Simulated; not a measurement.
# 2H-WS2 on Hf(0001): work function and capacitance

Aim: how a film of 2H-WS2 changes the work function of Hf(0001), and how thick it looks to a field.

Program: an electronic-structure code. Level of theory: plane-wave DFT, PBEsol, built-in PAW, in the first sound run; inputs show where later runs differ. Results are calculated unless marked as measured.

## Step 1: Set-up

The cell holds 4 atoms: 4 Hf. Cell: a = 3.180 Å, b = 3.180 Å, c = 25.632 Å, α = 90.0°, β = 90.0°, γ = 120.0°. Vacuum lies along c.

## Step 2: The bare metal

The metal alone, strained to the film's lattice, gives the work function from which the change is counted. The dipole correction removes the false field that a one-sided slab makes across the periodic vacuum, so each face gets a flat vacuum level of its own.

Contents of input.yaml:

```yaml
crystal:
  lattice:
    - [3.18, 0.0, 0.0]
    - [-1.59, 2.753960784, 0.0]
    - [0.0, 0.0, 25.6317828233]
  atoms:
    - { symbol: Hf, position: [0.33333333, 0.66666667, 0.3511265706] }
    - { symbol: Hf, position: [0.0, 0.0, 0.4503755235] }
    - { symbol: Hf, position: [0.33333333, 0.66666667, 0.5496244765] }
    - { symbol: Hf, position: [0.0, 0.0, 0.6488734294] }
kpoints:
  mp_grid: { grid: [12, 12, 1] }
hamiltonian:
  xc: pbesol
scf:
  occupations: { method: fermi_dirac, width: 0.1 }
  convergence: { dr2_threshold: 1.0e-09 }
efield:
  axis: 3
  dipole_correction: true
  ramp_position: 0.97
  ramp_width: 0.06
relax:
  f_tol: 0.01
  max_steps: 90
  constraints: [{ sites: [0, 1] }]
output:
  write_potential: true
  write_density: true
  volumetric_format: npy
```

On the command line:

```sh
$ dft run input.yaml --threads 4 --pin off --max-ram 8192MiB --backend cpu --events-out ev --progress --plain --runs-dir out
```

Numbers of over 12 decimals in the logs are rounded to 6 here.

The log of the run:

```text
Engine: dft, x86_64-unknown-linux-gnu
Pseudopotentials: kind: paw
Pseudopotential: Hf, paw, valence charge 26, recommended cutoff 420 eV (normal), Hf.paw
Functional definition: PBEsol
  exchange = pbesol_x
  correlation = pbesol_c
Crystal: 4 atoms, lattice volume = 224.473 Å³
Basis set: ecut = 420 eV, 4405 PW (Γ), exchange–correlation on 48×48×360 points (8 copies of the dense FFT grid, shifted against one another)
Bands: 63, of which v1, the nominal top of the filled ones, is band 52 counted from 1 (51 counted from 0)
Symmetry: 6 space group operations
k-points: 19 of 144 (time reversal used)
Non-local potential: Hf, projectors of the file, l = 0: 3, l = 1: 2, l = 2: 2, l = 3: 3
PAW form: soft (Blöchl's): semilocal exchange-correlation on the pseudo side does not see the compensation charge
PAW frozen core: Hf, regenerated for the run's functional, and the local potential with it (the file was generated under x = pbe(κ = 0.804, μ = 0.219515), c = pbe(β = 0.066725))
PAW one-centre angular grid: Hf, 590 points (default); XC on 64 Gauss nodes
Initial density: superposition of atomic densities (neutral atoms: chi_scale 0, normalization atom), corrected by the library's trained network
Initial wavefunctions: pseudopotential atomic-orbital guess
Functional: x = pbesol(κ = 0.804, μ = 0.123457), c = pbesol(β = 0.046)
SCF iter   1: F=—  HF=-62390.004742 eV  |F-HF|=—  |Δ(HF+E_count)|=         —  Δρ=7.60e-3  dr2=3.12e0  ethr=1.77e-3  p=0.000 e·Å  D=9.80e-14 V/Å  ΔV_dip=-0.00 eV  dr2_dipole=6.38e-7  V_vac-E_F(+/−)=4.62/4.62 eV  ⟨swp⟩=5.7  Hψ=3952  notcnv=0
efield: sawtooth ramp at fractional position 0.9700 (set: `efield.ramp_position`, or a place that a band, a saddle search or an elastic batch's reference lends), width 0.0600; the density the first Hamiltonian is built on has a dipole p = 0.000 e·Å; the dipole correction subtracts the counter field D = 9.80e-14 V/Å, which shifts the + side's vacuum level by -0.00 eV against the − side's; the planar-averaged density in the ramp window peaks in size at 2.6e-5 e/Å³
preconditioner: auto → LDOS  [metal: Δε(μ)=0.042 eV  Ē_g=17.036 eV  σ=0.100 eV  W_gap=0.10  n_scr=60 (ndim 8)  ℏωp=24.3 eV  f_vac=0.553  D(μ)=6.27/eV (n_scr^D=18)  β→1.0]
SCF iter   2: F=—  HF=-62389.926765 eV  |F-HF|=—  |Δ(HF+E_count)|=   7.80e-2  Δρ=2.46e-3  dr2=6.95e-2  ethr=1.77e-3  p=-0.000 e·Å  D=-4.91e-6 V/Å  ΔV_dip=0.00 eV  dr2_dipole=1.15e-6  V_vac-E_F(+/−)=4.43/4.43 eV  ⟨swp⟩=2.1  Hψ=1532  notcnv=0  defer=7
SCF iter   3: F=—  HF=-62389.922405 eV  |F-HF|=—  |Δ(HF+E_count)|=   4.36e-3  Δρ=1.59e-3  dr2=2.09e-2  ethr=6.68e-5  p=0.000 e·Å  D=4.27e-7 V/Å  ΔV_dip=-0.00 eV  dr2_dipole=3.41e-8  V_vac-E_F(+/−)=4.47/4.47 eV  ⟨swp⟩=2.0  Hψ=2304  notcnv=0  defer=7
SCF iter   4: F=—  HF=-62389.919494 eV  |F-HF|=—  |Δ(HF+E_count)|=   2.91e-3  Δρ=3.80e-4  dr2=2.09e-3  ethr=2.01e-5  p=0.000 e·Å  D=4.23e-7 V/Å  ΔV_dip=-0.00 eV  dr2_dipole=1.17e-9  V_vac-E_F(+/−)=4.46/4.46 eV  ⟨swp⟩=2.0  Hψ=2175  notcnv=0  defer=7
SCF iter   5: F=—  HF=-62389.919549 eV  |F-HF|=—  |Δ(HF+E_count)|=   5.44e-5  Δρ=1.60e-4  dr2=7.30e-5  ethr=2.01e-6  p=0.000 e·Å  D=3.33e-7 V/Å  ΔV_dip=-0.00 eV  dr2_dipole=3.26e-10  V_vac-E_F(+/−)=4.45/4.45 eV  ⟨swp⟩=2.5  Hψ=1994  notcnv=0  defer=7
SCF iter   6: F=—  HF=-62389.919592 eV  |F-HF|=—  |Δ(HF+E_count)|=   4.33e-5  Δρ=6.22e-5  dr2=1.05e-5  ethr=7.02e-8  p=0.000 e·Å  D=2.39e-7 V/Å  ΔV_dip=-0.00 eV  dr2_dipole=7.14e-11  V_vac-E_F(+/−)=4.45/4.45 eV  ⟨swp⟩=2.1  Hψ=2151  notcnv=0  defer=7
SCF iter   7: F=—  HF=-62389.919612 eV  |F-HF|=—  |Δ(HF+E_count)|=   1.97e-5  Δρ=2.28e-5  dr2=1.38e-6  ethr=1.01e-8  p=0.000 e·Å  D=1.23e-7 V/Å  ΔV_dip=-0.00 eV  dr2_dipole=3.31e-11  V_vac-E_F(+/−)=4.45/4.45 eV  ⟨swp⟩=2.2  Hψ=1988  notcnv=0  defer=7
SCF iter   8: F=—  HF=-62389.919490 eV  |F-HF|=—  |Δ(HF+E_count)|=   1.22e-4  Δρ=8.35e-6  dr2=3.35e-7  ethr=1.33e-9  p=0.000 e·Å  D=6.31e-8 V/Å  ΔV_dip=-0.00 eV  dr2_dipole=9.69e-13  V_vac-E_F(+/−)=4.45/4.45 eV  ⟨swp⟩=2.2  Hψ=2048  notcnv=0  defer=7
SCF iter   9: F=—  HF=-62389.919490 eV  |F-HF|=—  |Δ(HF+E_count)|=   6.02e-7  Δρ=3.38e-6  dr2=2.60e-8  ethr=3.22e-10  p=0.000 e·Å  D=3.87e-8 V/Å  ΔV_dip=-0.00 eV  dr2_dipole=6.28e-12  V_vac-E_F(+/−)=4.45/4.45 eV  ⟨swp⟩=2.1  Hψ=1914  notcnv=0  defer=7
SCF iter  10: F=—  HF=-62389.919490 eV  |F-HF|=—  |Δ(HF+E_count)|=   1.30e-7  Δρ=1.43e-6  dr2=4.54e-9  ethr=2.50e-11  p=0.000 e·Å  D=2.38e-8 V/Å  ΔV_dip=-0.00 eV  dr2_dipole=1.61e-13  V_vac-E_F(+/−)=4.45/4.45 eV  ⟨swp⟩=2.2  Hψ=2045  notcnv=0  defer=7
SCF iter  11: F=—  HF=-62389.919490 eV  |F-HF|=—  |Δ(HF+E_count)|=   3.41e-8  Δρ=4.85e-7  dr2=1.04e-9  ethr=1.00e-12  p=0.000 e·Å  D=1.17e-8 V/Å  ΔV_dip=-0.00 eV  dr2_dipole=1.82e-14  V_vac-E_F(+/−)=4.45/4.45 eV  ⟨swp⟩=8.7  Hψ=8282  notcnv=0
SCF iter  12: F=-62389.919490 eV  HF=-62389.919490 eV  |F-HF|=8.73e-11  |Δ(HF+E_count)|=   3.59e-9  Δρ=8.21e-8  dr2=4.95e-11  ethr=1.00e-12  p=0.000 e·Å  D=4.60e-9 V/Å  ΔV_dip=-0.00 eV  dr2_dipole=9.21e-16  V_vac-E_F(+/−)=4.45/4.45 eV  ⟨swp⟩=7.4  Hψ=7119  notcnv=0
SCF 1 converged in 12 iterations: F = -62389.919490 eV  dr2 = 4.95e-11
  greatest PAW one-centre occupation: 0.998 electrons in one spin orbital (limit 2), on the Hf atom at site 0 (counted from 0), in its partial waves of l = 3
relax step   1: F+E_penalty+E_count = -62389.91949048 eV  Δ(F+E_penalty+E_count) = +0.000e0 eV  max|allowed force component| = 7.870e-1 eV/Å  Δτ_max = 0.0000 Å  (12 SCF iters, accepted)
Initial density: handed on by an earlier stage of this run
Initial wavefunctions: those handed on with the density
iter 1 solved again at ethr=1.65e-3 eV; its pass at ethr=3.10e-3 eV (dr2=1.72e0 eV) is discarded
SCF iter   1: F=—  HF=-62390.112437 eV  |F-HF|=—  |Δ(HF+E_count)|=         —  Δρ=8.32e-3  dr2=1.77e0  ethr=1.65e-3  p=0.000 e·Å  D=4.54e-9 V/Å  ΔV_dip=-0.00 eV  dr2_dipole=2.26e-1  V_vac-E_F(+/−)=4.47/4.47 eV  ⟨swp⟩=1.0  Hψ=3949  notcnv=0  defer=4
efield: sawtooth ramp at fractional position 0.9700 (set: `efield.ramp_position`, or a place that a band, a saddle search or an elastic batch's reference lends), width 0.0600; the density the first Hamiltonian is built on has a dipole p = 0.000 e·Å; the dipole correction subtracts the counter field D = 4.54e-9 V/Å, which shifts the + side's vacuum level by -0.00 eV against the − side's; the planar-averaged density in the ramp window peaks in size at 1.2e-7 e/Å³
preconditioner: auto → LDOS  [metal: Δε(μ)=0.020 eV  Ē_g=17.074 eV  σ=0.100 eV  W_gap=0.05  n_scr=60 (ndim 8)  ℏωp=24.3 eV  f_vac=0.560  D(μ)=5.51/eV (n_scr^D=16)  β→1.0]
[...]
SCF iter   9: F=—  HF=-62390.009929 eV  |F-HF|=—  |Δ(HF+E_count)|=   7.02e-8  Δρ=2.18e-6  dr2=5.22e-8  ethr=2.67e-10  p=0.002 e·Å  D=1.89e-3 V/Å  ΔV_dip=-0.05 eV  dr2_dipole=5.14e-9  V_vac-E_F(+/−)=4.42/4.47 eV  ⟨swp⟩=2.0  Hψ=1748  notcnv=0  defer=9
SCF iter  10: F=—  HF=-62390.009929 eV  |F-HF|=—  |Δ(HF+E_count)|=   4.36e-9  Δρ=1.12e-6  dr2=9.05e-9  ethr=5.02e-11  p=0.002 e·Å  D=1.88e-3 V/Å  ΔV_dip=-0.05 eV  dr2_dipole=7.81e-12  V_vac-E_F(+/−)=4.42/4.47 eV  ⟨swp⟩=2.0  Hψ=1897  notcnv=0  defer=9
SCF iter  11: F=-62390.009929 eV  HF=-62390.009929 eV  |F-HF|=2.82e-9  |Δ(HF+E_count)|=   1.92e-9  Δρ=4.96e-7  dr2=6.79e-10  ethr=1.00e-12  p=0.002 e·Å  D=1.87e-3 V/Å  ΔV_dip=-0.05 eV  dr2_dipole=9.22e-11  V_vac-E_F(+/−)=4.42/4.47 eV  ⟨swp⟩=8.1  Hψ=9518  notcnv=0
SCF 3 converged in 11 iterations: F = -62390.009929 eV  dr2 = 6.79e-10
relax step   3: F+E_penalty+E_count = -62390.00992898 eV  Δ(F+E_penalty+E_count) = -2.551e-2 eV  max|allowed force component| = 1.417e-1 eV/Å  Δτ_max = 0.0740 Å  (11 SCF iters, accepted)
[...]
relax step   4: F+E_penalty+E_count = -62390.01124024 eV  Δ(F+E_penalty+E_count) = -1.311e-3 eV  max|allowed force component| = 1.570e-2 eV/Å  Δτ_max = 0.0176 Å  (11 SCF iters, accepted)
SCF iter   1: F=—  HF=-62390.011505 eV  |F-HF|=—  |Δ(HF+E_count)|=         —  Δρ=3.36e-4  dr2=5.04e-3  ethr=6.11e-5  p=0.003 e·Å  D=2.40e-3 V/Å  ΔV_dip=-0.06 eV  dr2_dipole=1.11e-3  V_vac-E_F(+/−)=4.41/4.47 eV  ⟨swp⟩=1.7  Hψ=1566  notcnv=0  defer=9
efield: sawtooth ramp at fractional position 0.9700 (set: `efield.ramp_position`, or a place that a band, a saddle search or an elastic batch's reference lends), width 0.0600; the density the first Hamiltonian is built on has a dipole p = 0.003 e·Å; the dipole correction subtracts the counter field D = 2.40e-3 V/Å, which shifts the + side's vacuum level by -0.06 eV against the − side's; the planar-averaged density in the ramp window peaks in size at 1.2e-7 e/Å³
preconditioner: auto → LDOS  [metal: Δε(μ)=0.009 eV  Ē_g=17.009 eV  σ=0.100 eV  W_gap=0.02  n_scr=60 (ndim 8)  ℏωp=24.3 eV  f_vac=0.557  D(μ)=6.11/eV (n_scr^D=18)  β→1.0]
SCF iter   2: F=—  HF=-62390.011382 eV  |F-HF|=—  |Δ(HF+E_count)|=   1.23e-4  Δρ=1.03e-4  dr2=7.18e-5  ethr=4.85e-6  p=0.003 e·Å  D=2.52e-3 V/Å  ΔV_dip=-0.06 eV  dr2_dipole=1.63e-7  V_vac-E_F(+/−)=4.40/4.47 eV  ⟨swp⟩=1.0  Hψ=1387  notcnv=0  defer=9
SCF iter   3: F=—  HF=-62390.011391 eV  |F-HF|=—  |Δ(HF+E_count)|=   8.34e-6  Δρ=5.43e-5  dr2=1.64e-5  ethr=6.90e-8  p=0.003 e·Å  D=2.43e-3 V/Å  ΔV_dip=-0.06 eV  dr2_dipole=1.61e-6  V_vac-E_F(+/−)=4.41/4.47 eV  ⟨swp⟩=2.0  Hψ=2036  notcnv=0  defer=9
SCF iter   4: F=—  HF=-62390.011388 eV  |F-HF|=—  |Δ(HF+E_count)|=   2.89e-6  Δρ=1.71e-5  dr2=4.44e-6  ethr=1.57e-8  p=0.003 e·Å  D=2.42e-3 V/Å  ΔV_dip=-0.06 eV  dr2_dipole=7.91e-7  V_vac-E_F(+/−)=4.41/4.47 eV  ⟨swp⟩=2.0  Hψ=2023  notcnv=0  defer=9
SCF iter   5: F=—  HF=-62390.011257 eV  |F-HF|=—  |Δ(HF+E_count)|=   1.31e-4  Δρ=5.05e-6  dr2=1.23e-7  ethr=4.27e-9  p=0.003 e·Å  D=2.40e-3 V/Å  ΔV_dip=-0.06 eV  dr2_dipole=5.76e-10  V_vac-E_F(+/−)=4.41/4.47 eV  ⟨swp⟩=2.1  Hψ=1689  notcnv=0  defer=9
SCF iter   6: F=—  HF=-62390.011257 eV  |F-HF|=—  |Δ(HF+E_count)|=   5.37e-8  Δρ=2.06e-6  dr2=3.52e-8  ethr=1.18e-10  p=0.003 e·Å  D=2.38e-3 V/Å  ΔV_dip=-0.06 eV  dr2_dipole=1.44e-11  V_vac-E_F(+/−)=4.41/4.47 eV  ⟨swp⟩=2.3  Hψ=2053  notcnv=0  defer=9
SCF iter   7: F=—  HF=-62390.011257 eV  |F-HF|=—  |Δ(HF+E_count)|=   1.09e-8  Δρ=9.67e-7  dr2=6.65e-9  ethr=3.38e-11  p=0.003 e·Å  D=2.37e-3 V/Å  ΔV_dip=-0.06 eV  dr2_dipole=1.99e-10  V_vac-E_F(+/−)=4.41/4.47 eV  ⟨swp⟩=2.0  Hψ=1739  notcnv=0  defer=9
SCF iter   8: F=—  HF=-62390.011257 eV  |F-HF|=—  |Δ(HF+E_count)|=   7.35e-9  Δρ=4.25e-7  dr2=1.24e-9  ethr=6.39e-12  p=0.003 e·Å  D=2.36e-3 V/Å  ΔV_dip=-0.06 eV  dr2_dipole=1.39e-10  V_vac-E_F(+/−)=4.41/4.47 eV  ⟨swp⟩=2.1  Hψ=1627  notcnv=0  defer=9
SCF iter   9: F=-62390.011257 eV  HF=-62390.011257 eV  |F-HF|=6.91e-10  |Δ(HF+E_count)|=  2.18e-10  Δρ=1.99e-7  dr2=2.24e-10  ethr=1.00e-12  p=0.003 e·Å  D=2.36e-3 V/Å  ΔV_dip=-0.06 eV  dr2_dipole=4.73e-11  V_vac-E_F(+/−)=4.41/4.47 eV  ⟨swp⟩=9.1  Hψ=8414  notcnv=0
SCF 5 converged in 9 iterations: F = -62390.011257 eV  dr2 = 2.24e-10
relax step   5: F+E_penalty+E_count = -62390.01125685 eV  Δ(F+E_penalty+E_count) = -1.661e-5 eV  max|allowed force component| = 3.419e-3 eV/Å  Δτ_max = 0.0055 Å  (9 SCF iters, accepted)
NSCF: frozen V_eff on 19 k-points
the band table was solved once a step of the walk had ended and its energy, with any forces and stress, was formed, with the checks that follow a solve (5248 applications of the Hamiltonian). They found nothing against the state; the energy, forces and stress were not computed again (output.eigenvalues in the input reference)
WARN: The output density's exchange-correlation potential varies sharply where the density is thin. Do not read a vacuum level from v_tot or v_xc, or from such a field of the output density. On a cell that repeats whose density bears no net charge and no dipole along the vacuum's axis use v_es (v_loc + v_h of the components); under efield.dipole_correction with no amplitude use v_es + v_field, which holds any externa [...]
SCF converged after 9 iterations
Free energy (F): -62390.011257 eV
Harris-Foulkes:  -62390.011257 eV  (|F-HF|=6.91e-10)
Internal energy: -62389.817340 eV  (E = F + TS)
E sigma→0 (E₀):  -62389.914299 eV
Entropy (-TS):   -0.193916 eV (-48.479 meV/atom)
Fermi energy:    5.292174 eV
Dipole field:    D = 0.002364 V/Å  (p = 0.002932 e·Å, saw-weighted, corrected)
Work function:   Φ+ = 4.4082 eV   Φ− = 4.4688 eV
Levels:          The Fermi level and band energies are counted from a zero that moves with the ramp; work functions are not
--- Per-component energies (eV) ---
  E_band       = -1371.057113
  E_kinetic    = 1696.483519
  E_local      = -203604.852869  (includes V_loc(G=0)·N_el)
  E_nonlocal   = -4954.954510
  E_hartree    = 100438.725792
  E_xc         = -1188.723215
  E_vxc        = -1060.733235  (∫ρ·V_xc dr)
  E_paw        = -27229.166671  (= ΣΔE_a)
  E_vpaw       = 5675.536395  (= ΣTr[D̂ρ^β])
  E_aug_tail   = -0.000005  (compensation charges beyond the density's cutoff)
  E_efield     = 0.000003  (sawtooth field / dipole correction)
  E_vefield    = 0.008573  (∫n·V_field dr)
  E_ewald      = 72447.666248
  E_core_change = 5.004366  (= ΣΔE_core)
  E_smearing   = -0.193916  (= −TS)
  E_closure    = 0.000000  (closes the sum)
  Σ components = -62390.011257   (vs F -62390.011257, Δ=0.00e0)
--- Forces (eV/Å), atoms counted from 1 ---
  atom   1  Hf     0.00000000    -0.00000000     0.85965508
  atom   2  Hf    -0.00000000     0.00000000    -0.86575877
  atom   3  Hf     0.00000000    -0.00000000     0.00267894
  atom   4  Hf     0.00000000     0.00000000     0.00341936
  max |Σ_I F_I| component: 5.39e-6 eV/Å
--- Band table (eV; the first three rows and the last of 19) ---
  k-point 0: bands = [... 48 lower, 5.0626, 5.3116, 5.7820, 6.0248, 6.3242, 6.3242, 6.4377, 6.4377, ... 7 higher]
  k-point 1: bands = [... 48 lower, 4.9765, 5.2584, 5.6202, 5.8332, 6.1695, 6.2091, 6.4858, 6.5390, ... 7 higher]
  k-point 2: bands = [... 48 lower, 4.6567, 4.9564, 5.1597, 5.5312, 5.6905, 5.9397, 6.3643, 6.6691, ... 7 higher]
  k-point 18: bands = [... 48 lower, 3.9733, 4.1695, 4.2821, 5.2690, 5.3096, 5.4612, 5.5012, 5.7054, ... 7 higher]
--- Relaxed structure (5 steps of the walk, 5 accepted, 0 SCFs on fresh bases) ---
  F+E_penalty+E_count = -62390.01125685 eV   max|allowed force component| = 3.419e-3 eV/Å
  atoms:
    - { symbol: Hf, position: [0.333333, 0.666667, 0.351127] }
    - { symbol: Hf, position: [-1.850371700815422e-17, 2.7755575615628914e-17, 0.450376] }
    - { symbol: Hf, position: [0.333333, 0.666667, 0.550874] }
    - { symbol: Hf, position: [-2.847745799701571e-17, 2.7755575615628907e-17, 0.642186] }
```

It took 77 s on 4 threads of AMD EPYC (Zen 3), shared host; peak memory 0.75 GiB.

Relaxation path:

```tsv
step	energy less that of the first step (eV)	largest force component (eV/Å)
1	0.0000	0.7870
2	-0.0649	0.7001
3	-0.0904	0.1417
4	-0.0917	0.0157
5	-0.0918	0.0034
```

Forces are held to the 6 operations that the run works with; a distortion that breaks them can't arise in this run.

The atoms that moved most (Å):

```tsv
atom	dx	dy	dz	length
Hf4	0.000	0.000	-0.171	0.171
Hf3	0.000	0.000	0.032	0.032
```

Final coordinates:

```xyz
4
Lattice="3.1800 0.0000 0.0000 -1.5900 2.7540 0.0000 0.0000 0.0000 25.6318" Properties=species:S:1:pos:R:3
Hf    0.0000    1.8360    9.0000
Hf    0.0000    0.0000   11.5439
Hf    0.0000    1.8360   14.1199
Hf    0.0000    0.0000   16.4604
```

This step gave:

* energy at zero smearing: -62389.9143 eV
* work function, upper face: 4.408 eV
* work function, lower face: 4.469 eV
* dipole along the normal: 0.002932 e·Å
* step between the vacuum levels: -0.06059 eV

Running mean over 2.544 and then 6.476 Å of the planar mean; the ramp of the sawtooth is left out. The electron's electrostatic potential energy less the Fermi level by z:

z (Å), electron's electrostatic potential energy less the Fermi level (eV) and a bar from the least value:
```
      3.0       4.43 ##############################
      3.5       4.38 ##############################
      4.0       4.22 #############################
      4.5       3.84 ############################
      5.0       3.19 ###########################
      5.5       2.35 #########################
      6.0       1.43 ######################
      6.5       0.52 ####################
      7.0      -0.38 ##################
      7.5      -1.29 ################
      8.0      -2.19 #############
      8.5      -3.09 ###########
      9.0      -3.98 #########
      9.5      -4.85 #######
     10.0      -5.68 #####
     10.5      -6.41 ###
     11.0      -6.92 #
     11.5      -7.20 #
     12.0      -7.34 
     12.5      -7.42 
     13.0      -7.47 
     13.5      -7.49 
     14.0      -7.43 
     14.5      -7.17 #
     15.0      -6.64 ##
     15.5      -5.90 ####
     16.0      -5.07 ######
     16.5      -4.20 ########
     17.0      -3.32 ###########
     17.5      -2.41 #############
     18.0      -1.48 ###############
     18.5      -0.49 ##################
     19.0       0.50 ####################
     19.5       1.46 #######################
     20.0       2.37 #########################
     20.5       3.20 ###########################
     21.0       3.82 ############################
     21.5       4.18 #############################
     22.0       4.33 ##############################
     22.5       4.39 ##############################
```

The relaxation took 5 steps and lowered the energy by 0.092 eV; the largest force on the free atoms ends at 0.0034 eV/Å.

The work function of the upper face is 4.41 eV.

(Continued in part 2 of 5.)

[Logs are printed without paths, hosts, clocks, repeated set-up lines and the standing remarks that a program may print on its own settings, such as how far it seeks lower states.]

[Hosts, paths, dates, database ids (printed as entryN), source tags and the programs' standing remarks are cut or masked in the printed files.]

[Maps of the electrostatic potential energy from the program leave out the sawtooth potential of an applied field or a dipole correction, so their vacuum need not be flat; planar profiles and work functions include it.]
